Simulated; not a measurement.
## Superlattices: MgCdTe2 by DFT and G0W0

Wanted: a short ladder of methods on each member of a series (MgCdTe2; superlattices).

Program: an electronic-structure code. Level of theory: PBEsol, HSE06 and G0W0, plane waves, PAW. Results are calculated unless marked as measured.

This is a report of a sequence of runs, with most program output left out.

The structure was built from a prototype and need not be the compound's stable phase.

## Step 1: Set-up

Symmetry: P-4m2, No. 115, tetragonal system. The conventional cell has a = 4.576 Å, b = 4.576 Å, c = 6.446 Å, α = 90.00°, β = 90.00°, γ = 90.00°. Nearest to Cd lie 4 Te at 2.81 Å. Nearest to Te lie 2 Mg at 2.79 Å and 2 Cd at 2.81 Å. Nearest to Mg lie 4 Te at 2.79 Å. It derives from CdTe. Farther neighbours and most contacts between anions are not listed.

The structure was relaxed with PBEsol. The runs that relaxed it are not among those shown. Spin-orbit coupling is left out unless a step names it.

## Step 2: MgCdTe2, (CdTe)1(MgTe)1 along [001]: PBEsol

The cheap functional maps the bands first; the places of the edges decide which points the dearer methods must see.

This step: DFT, PBEsol, plane waves, PAW; PAW set soft_1.

The input, input.yaml:

```yaml
crystal:
  lattice:
    - [4.5763723604, 0.0, 0.0]
    - [0.0, 4.5763129281, 0.0]
    - [0.0, 0.0, 6.4455745465]
  atoms:
    - { symbol: Cd, position: [0.0, 0.0, 0.1247966976] }
    - { symbol: Te, position: [0.5, 0.0, 0.378355293] }
    - { symbol: Mg, position: [0.5, 0.5, 0.6248127342] }
    - { symbol: Te, position: [0.0, 0.5, 0.8712558523] }
kpoints:
  mp_grid: { grid: [6, 6, 4] }
  band_path:
    path:
      - [[0.0, 0.0, 0.0], [0.5, 0.0, 0.0], [0.5, 0.5, 0.0], [0.0, 0.5, 0.0], [0.0, 0.0, 0.0], [0.0, 0.0, 0.5], [0.5, 0.0, 0.5], [0.5, 0.5, 0.5], [0.0, 0.5, 0.5], [0.0, 0.0, 0.5]]
      - [[0.5, 0.0, 0.0], [0.5, 0.0, 0.5]]
      - [[0.0, 0.5, 0.0], [0.0, 0.5, 0.5]]
      - [[0.5, 0.5, 0.0], [0.5, 0.5, 0.5]]
    npoints: 10
hamiltonian:
  xc: pbesol
  pseudopotentials: { kind: paw, paw: { folder: soft_1 }, xc_functional: pbe }
scf:
  occupations: { method: fermi_dirac, width: 0.02 }
  n_extra_bands: 5
output:
  eigenvalues: true
  write_density: true
  write_potential: true
  elf: true
  volumetric_format: npy
```

Launch:

```bash
$ dft run input.yaml --threads 4 --pin off --max-ram 17510MiB --backend cpu --events-out ev --progress --plain --runs-dir out
```

Elapsed: 14 s, on 4 threads of Arm Neoverse V1, shared host; peak memory 0.65 GiB; 53 s of CPU time.

This step gave:

```
filled bands         : 31
gap                  : 1.423 eV
valence top at       : Γ
conduction bottom at : Γ
least direct gap     : 1.423 eV
```

The gap is direct, at Γ.

## Step 3: MgCdTe2, (CdTe)1(MgTe)1 along [001]: G0W0

G0W0 replaces the xc potential by the self-energy, built once from these orbitals. Only a window of levels is corrected, while the sums run over the empty bands that the input names. This step takes PAW set soft_1 files.

This step: G0W0 on PBEsol, plane waves, PAW; PAW set soft_1.

input.yaml, the sections that differ from step 2:

```yaml
kpoints:
  mp_grid: { grid: [4, 4, 2] }
scf:
  occupations: { method: fixed }
gw:
  n_empty_bands: 261
  ecut_chi: 90.0
  qp_bands: [v2, c2]
  qp_kpoints: band_edges
  screening: { model: contour_deformation }
# crystal, hamiltonian: as in step 2
# output: removed
```

Elapsed: 2.4 min, on 4 threads; peak memory 1.6 GiB; 9 min of CPU time.

This step gave:

```yaml
bands_summed: 292
rpa_eps_infinity_on_this_mesh_eigenvalues: 8.143, 9.299, 9.299
plane_waves_in_the_screening_matrix: 253
q_points_in_the_mesh: 32
g0w0_gap_on_the_mesh: 2.338 eV
k_of_the_valence_top: 0, 0, 0
k_of_the_conduction_bottom: 0, 0, 0
starting_gap_on_the_mesh: 1.419 eV
z_at_the_valence_top: 0.7539
z_at_the_conduction_bottom: 0.7788
least_direct_g0w0_gap_on_the_computed_points: 2.338 eV
```

The gap on the mesh goes from 1.42 eV to 2.34 eV, a correction of +0.92 eV. Between the two edge states, bare exchange in place of the xc potential would open the gap by 5.99 eV, and correlation takes back 5.07 eV.

## Step 4: MgCdTe2, (CdTe)1(MgTe)1 along [001]: HSE06

HSE06 mixes in a quarter of exact exchange at short range. Exchange couples all pairs of k points, which makes a full band path dear, so levels are read on the mesh and at chosen points.

This step: DFT, HSE06, plane waves, PAW; PAW set soft_1.

The input, input.yaml:

```yaml
crystal:
  lattice:
    - [4.5763723604, 0.0, 0.0]
    - [0.0, 4.5763129281, 0.0]
    - [0.0, 0.0, 6.4455745465]
  atoms:
    - { symbol: Cd, position: [0.0, 0.0, 0.1247966976] }
    - { symbol: Te, position: [0.5, 0.0, 0.378355293] }
    - { symbol: Mg, position: [0.5, 0.5, 0.6248127342] }
    - { symbol: Te, position: [0.0, 0.5, 0.8712558523] }
kpoints:
  mp_grid: { grid: [4, 4, 2] }
  band_path:
    path:
      - [0.0, 0.0, 0.0]
      - [0.5, 0.0, 0.0]
      - [0.5, 0.5, 0.0]
      - [0.0, 0.5, 0.0]
      - [0.0, 0.0, 0.5]
      - [0.5, 0.0, 0.5]
      - [0.5, 0.5, 0.5]
      - [0.0, 0.5, 0.5]
    npoints: 1
hamiltonian:
  xc: hse06
  pseudopotentials: { kind: paw, paw: { folder: soft_1 } }
scf:
  occupations: { method: fixed }
  n_extra_bands: 5
output:
  eigenvalues: true
  write_density: true
  write_potential: true
  elf: true
  volumetric_format: npy
```

The job ended after 51 s (4 threads; peak memory 2.4 GiB; 3.1 min of CPU time).

Numbers from this step:

- gap: 2.398 eV
- valence top at: Γ
- conduction bottom at: Γ
- least direct gap: 2.398 eV
- exact-exchange fraction: 0.25

The gap stands +0.97 eV against PBEsol.

## Step 5: MgCdTe2, (CdTe)1(MgTe)1 along [001]: PBEsol+SOC

Spin-orbit coupling can split or shift the edges; a non-collinear run measures by how much.

This step: DFT, PBEsol with spin-orbit coupling, plane waves, PAW; PAW set soft_1.

input.yaml: that of step 4 with these lines changed.

```diff
@@ -11,3 +11,3 @@
 kpoints:
-  mp_grid: { grid: [4, 4, 2] }
+  mp_grid: { grid: [6, 6, 4] }
   band_path:
@@ -24,12 +24,11 @@
 hamiltonian:
-  xc: hse06
-  pseudopotentials: { kind: paw, paw: { folder: soft_1 } }
+  xc: pbesol
+  pseudopotentials: { kind: paw_fr, paw: { folder: soft_1 }, xc_functional: pbe }
 scf:
   occupations: { method: fixed }
-  n_extra_bands: 5
+  n_extra_bands: 10
+magnetization:
+  noncollinear: true
+  spin_orbit: true
 output:
   eigenvalues: true
-  write_density: true
-  write_potential: true
-  elf: true
-  volumetric_format: npy
```

Run time: 43 s. Hardware: 4 threads; peak memory 1.3 GiB.

Numbers from this step:

| Property | Result |
| --- | --- |
| gap | 1.158 eV |
| valence top at | Γ |
| conduction bottom at | Γ |
| least direct gap | 1.158 eV |

The gap stands −0.27 eV against PBEsol.

## Step 6: MgCdTe2, (CdTe)2(MgTe)2 along [001]: PBEsol

This step: DFT, PBEsol, plane waves, PAW; PAW set soft_1.

The input, input.yaml:

```yaml
crystal:
  lattice:
    - [4.5779515714, 0.0, 0.0]
    - [0.0, 4.5780161536, 0.0]
    - [0.0, 0.0, 12.8878503841]
  atoms:
    - { symbol: Cd, position: [0.0, 0.0, 0.0610338182] }
    - { symbol: Te, position: [0.5, 0.0, 0.1872091959] }
    - { symbol: Cd, position: [0.5, 0.5, 0.3133759129] }
    - { symbol: Te, position: [0.0, 0.5, 0.4400467157] }
    - { symbol: Mg, position: [0.0, 0.0, 0.5633272105] }
    - { symbol: Te, position: [0.5, 0.0, 0.6872097008] }
    - { symbol: Mg, position: [0.5, 0.5, 0.8110868444] }
    - { symbol: Te, position: [0.0, 0.5, 0.9343723334] }
kpoints:
  mp_grid: { grid: [6, 6, 2] }
  band_path:
    path:
      - [[0.0, 0.0, 0.0], [0.5, 0.0, 0.0], [0.5, 0.5, 0.0], [0.0, 0.5, 0.0], [0.0, 0.0, 0.0], [0.0, 0.0, 0.5], [0.5, 0.0, 0.5], [0.5, 0.5, 0.5], [0.0, 0.5, 0.5], [0.0, 0.0, 0.5]]
      - [[0.5, 0.0, 0.0], [0.5, 0.0, 0.5]]
      - [[0.0, 0.5, 0.0], [0.0, 0.5, 0.5]]
      - [[0.5, 0.5, 0.0], [0.5, 0.5, 0.5]]
    npoints: 10
hamiltonian:
  xc: pbesol
  pseudopotentials: { kind: paw, paw: { folder: soft_1 }, xc_functional: pbe }
scf:
  occupations: { method: fermi_dirac, width: 0.02 }
  n_extra_bands: 6
output:
  eigenvalues: true
  write_density: true
  write_potential: true
  elf: true
  volumetric_format: npy
```

Wall time 48 s (4 threads); peak memory 1.6 GiB; 3.1 min of CPU time.

Numbers from this step:

* gap: 1.384 eV
* valence top at: Γ
* conduction bottom at: Γ
* least direct gap: 1.384 eV

The gap is direct, at Γ.

Electronic bands along the path, in eV, zero at the top of the highest nominally filled band:

```
    point  band 59  band 60  band 61  band 62  band 63  band 64  band 65  band 66
        Γ    -0.93    -0.03     0.00     0.00     1.38     2.56     2.90     3.48
  halfway    -0.86    -0.79    -0.62    -0.13     2.57     2.91     3.20     3.41
        X    -0.64    -0.62    -0.57    -0.52     2.29     2.33     3.74     3.74
  halfway    -1.41    -1.40    -1.07    -1.06     3.39     3.39     3.49     3.53
        S    -1.57    -1.57    -1.57    -1.57     2.52     2.57     2.94     2.94
  halfway    -1.41    -1.40    -1.07    -1.06     3.39     3.39     3.49     3.53
        Y    -0.64    -0.62    -0.57    -0.52     2.29     2.33     3.74     3.74
  halfway    -0.86    -0.79    -0.62    -0.13     2.57     2.91     3.20     3.41
        Γ    -0.93    -0.03     0.00     0.00     1.38     2.56     2.90     3.48
  halfway    -0.70    -0.37    -0.06    -0.06     1.75     2.61     2.90     3.14
        Z    -0.54    -0.54    -0.16    -0.15     2.23     2.66     2.75     2.94
  halfway    -0.54    -0.41    -0.32    -0.21     2.27     2.77     3.25     3.32
        U    -0.84    -0.78    -0.57    -0.52     2.66     2.71     3.42     3.44
  halfway    -1.19    -1.17    -1.13    -1.13     2.97     3.05     3.40     3.48
        R    -1.80    -1.76    -1.73    -1.69     3.00     3.26     3.27     3.35
  halfway    -1.19    -1.17    -1.13    -1.13     2.97     3.05     3.40     3.48
        T    -0.84    -0.78    -0.57    -0.52     2.66     2.72     3.42     3.44
  halfway    -0.54    -0.41    -0.32    -0.21     2.27     2.77     3.25     3.32
        Z    -0.54    -0.54    -0.16    -0.15     2.23     2.66     2.75     2.94
jump to X    -0.64    -0.62    -0.57    -0.52     2.29     2.33     3.74     3.74
  halfway    -0.80    -0.78    -0.57    -0.52     2.45     2.49     3.62     3.62
        U    -0.84    -0.78    -0.57    -0.52     2.66     2.71     3.42     3.44
jump to Y    -0.64    -0.62    -0.57    -0.52     2.29     2.33     3.74     3.74
  halfway    -0.80    -0.78    -0.57    -0.52     2.45     2.49     3.62     3.62
        T    -0.84    -0.78    -0.57    -0.52     2.66     2.72     3.42     3.44
jump to S    -1.57    -1.57    -1.57    -1.57     2.52     2.57     2.94     2.94
```

The structure is tetragonal, space group P-4m2 (No. 115). Conventional cell: a = 4.578 Å, b = 4.578 Å, c = 12.888 Å, α = 90.00°, β = 90.00°, γ = 90.00°. Nearest to Cd lie 4 Te at 2.81 Å. Nearest to Te lie 4 Cd at 2.81 Å. Nearest to Te lie 2 Mg at 2.79 Å and 2 Cd at 2.81 Å. Mg has 4 Te at 2.79 Å nearest. Nearest to Te lie 4 Mg at 2.79 Å. It derives from CdTe. Farther neighbours and most contacts between anions are not listed.

The structure was relaxed with PBEsol.

## Step 7: MgCdTe2, (CdTe)2(MgTe)2 along [001]: HSE06

This step: DFT, HSE06, plane waves, PAW; PAW set soft_1.

The input, input.yaml:

```yaml
crystal:
  lattice:
    - [4.5779515714, 0.0, 0.0]
    - [0.0, 4.5780161536, 0.0]
    - [0.0, 0.0, 12.8878503841]
  atoms:
    - { symbol: Cd, position: [0.0, 0.0, 0.0610338182] }
    - { symbol: Te, position: [0.5, 0.0, 0.1872091959] }
    - { symbol: Cd, position: [0.5, 0.5, 0.3133759129] }
    - { symbol: Te, position: [0.0, 0.5, 0.4400467157] }
    - { symbol: Mg, position: [0.0, 0.0, 0.5633272105] }
    - { symbol: Te, position: [0.5, 0.0, 0.6872097008] }
    - { symbol: Mg, position: [0.5, 0.5, 0.8110868444] }
    - { symbol: Te, position: [0.0, 0.5, 0.9343723334] }
kpoints:
  mp_grid: { grid: [4, 4, 2] }
  band_path:
    path:
      - [0.0, 0.0, 0.0]
      - [0.5, 0.0, 0.0]
      - [0.5, 0.5, 0.0]
      - [0.0, 0.5, 0.0]
      - [0.0, 0.0, 0.5]
      - [0.5, 0.0, 0.5]
      - [0.5, 0.5, 0.5]
      - [0.0, 0.5, 0.5]
    npoints: 1
hamiltonian:
  xc: hse06
  pseudopotentials: { kind: paw, paw: { folder: soft_1 } }
scf:
  occupations: { method: fixed }
  n_extra_bands: 6
output:
  eigenvalues: true
```

The job ended after 4 min (4 threads; peak memory 7 GiB; 15 min of CPU time).

This step gave:

```
gap                  : 2.355 eV
valence top at       : Γ
conduction bottom at : Γ
least direct gap     : 2.355 eV
```

The gap stands +0.97 eV against PBEsol.

## Step 8: MgCdTe2, (CdTe)2(MgTe)2 along [001]: PBEsol+SOC

This step: DFT, PBEsol with spin-orbit coupling, plane waves, PAW; PAW set soft_1.

input.yaml: that of step 7 with these lines changed.

```diff
@@ -15,3 +15,3 @@
 kpoints:
-  mp_grid: { grid: [4, 4, 2] }
+  mp_grid: { grid: [6, 6, 2] }
   band_path:
@@ -28,7 +28,10 @@
 hamiltonian:
-  xc: hse06
-  pseudopotentials: { kind: paw, paw: { folder: soft_1 } }
+  xc: pbesol
+  pseudopotentials: { kind: paw_fr, paw: { folder: soft_1 }, xc_functional: pbe }
 scf:
   occupations: { method: fixed }
-  n_extra_bands: 6
+  n_extra_bands: 12
+magnetization:
+  noncollinear: true
+  spin_orbit: true
 output:
```

The job ended after 3.5 min (4 threads; peak memory 3.5 GiB).

This step gave:

```yaml
gap: 1.123 eV
valence_top_at: Γ
conduction_bottom_at: Γ
least_direct_gap: 1.123 eV
```

The gap stands −0.26 eV against PBEsol.

## Step 9: MgCdTe2, (CdTe)3(MgTe)3 along [001]: PBEsol

This step: DFT, PBEsol, plane waves, PAW; PAW set soft_1.

The input, input.yaml:

```yaml
crystal:
  lattice:
    - [4.5774443547, 0.0, 0.0]
    - [0.0, 4.5779744815, 0.0]
    - [0.0, 0.0, 19.337449817]
  atoms:
    - { symbol: Cd, position: [0.0, 0.0, 0.0397640792] }
    - { symbol: Te, position: [0.5, 0.0, 0.1239126213] }
    - { symbol: Cd, position: [0.5, 0.5, 0.2080040862] }
    - { symbol: Te, position: [0.0, 0.5, 0.2921085667] }
    - { symbol: Cd, position: [0.0, 0.0, 0.3762447906] }
    - { symbol: Te, position: [0.5, 0.0, 0.4606820912] }
    - { symbol: Mg, position: [0.5, 0.5, 0.5428208626] }
    - { symbol: Te, position: [0.0, 0.5, 0.6253953693] }
    - { symbol: Mg, position: [0.0, 0.0, 0.7080081048] }
    - { symbol: Te, position: [0.5, 0.0, 0.790629329] }
    - { symbol: Mg, position: [0.5, 0.5, 0.8731928116] }
    - { symbol: Te, position: [0.0, 0.5, 0.9553401737] }
kpoints:
  mp_grid: { grid: [6, 6, 2] }
  band_path:
    path:
      - [[0.0, 0.0, 0.0], [0.5, 0.0, 0.0], [0.5, 0.5, 0.0], [0.0, 0.5, 0.0], [0.0, 0.0, 0.0], [0.0, 0.0, 0.5], [0.5, 0.0, 0.5], [0.5, 0.5, 0.5], [0.0, 0.5, 0.5], [0.0, 0.0, 0.5]]
      - [[0.5, 0.0, 0.0], [0.5, 0.0, 0.5]]
      - [[0.0, 0.5, 0.0], [0.0, 0.5, 0.5]]
      - [[0.5, 0.5, 0.0], [0.5, 0.5, 0.5]]
    npoints: 10
hamiltonian:
  xc: pbesol
  pseudopotentials: { kind: paw, paw: { folder: soft_1 }, xc_functional: pbe }
scf:
  occupations: { method: fermi_dirac, width: 0.02 }
  n_extra_bands: 8
output:
  eigenvalues: true
  write_density: true
  write_potential: true
  elf: true
  volumetric_format: npy
```

Wall time 2.3 min (4 threads); peak memory 3.1 GiB; 9.1 min of CPU time.

Numbers from this step:

```yaml
gap: 1.302 eV
valence_top_at: Γ
conduction_bottom_at: Γ
least_direct_gap: 1.302 eV
```

The gap is direct, at Γ.

[end of part 1 of 2]

[Paths, hosts, dates, memory and timing lines, banners, echoed tables and standing remarks are left out of the program output.]

[Logs are printed without paths, hosts, clocks, repeated set-up lines and the standing remarks that a program may print on its own settings, such as how far it seeks lower states.]

[Runs of the session that timed out or met a known fault of the program may be left out.]

[Cells called generated may have been cut or substituted from an entry of the Crystallography Open Database or the Materials Project.]

[Hosts, paths, dates, database ids (printed as entryN), source tags and the programs' standing remarks are cut or masked in the printed files.]
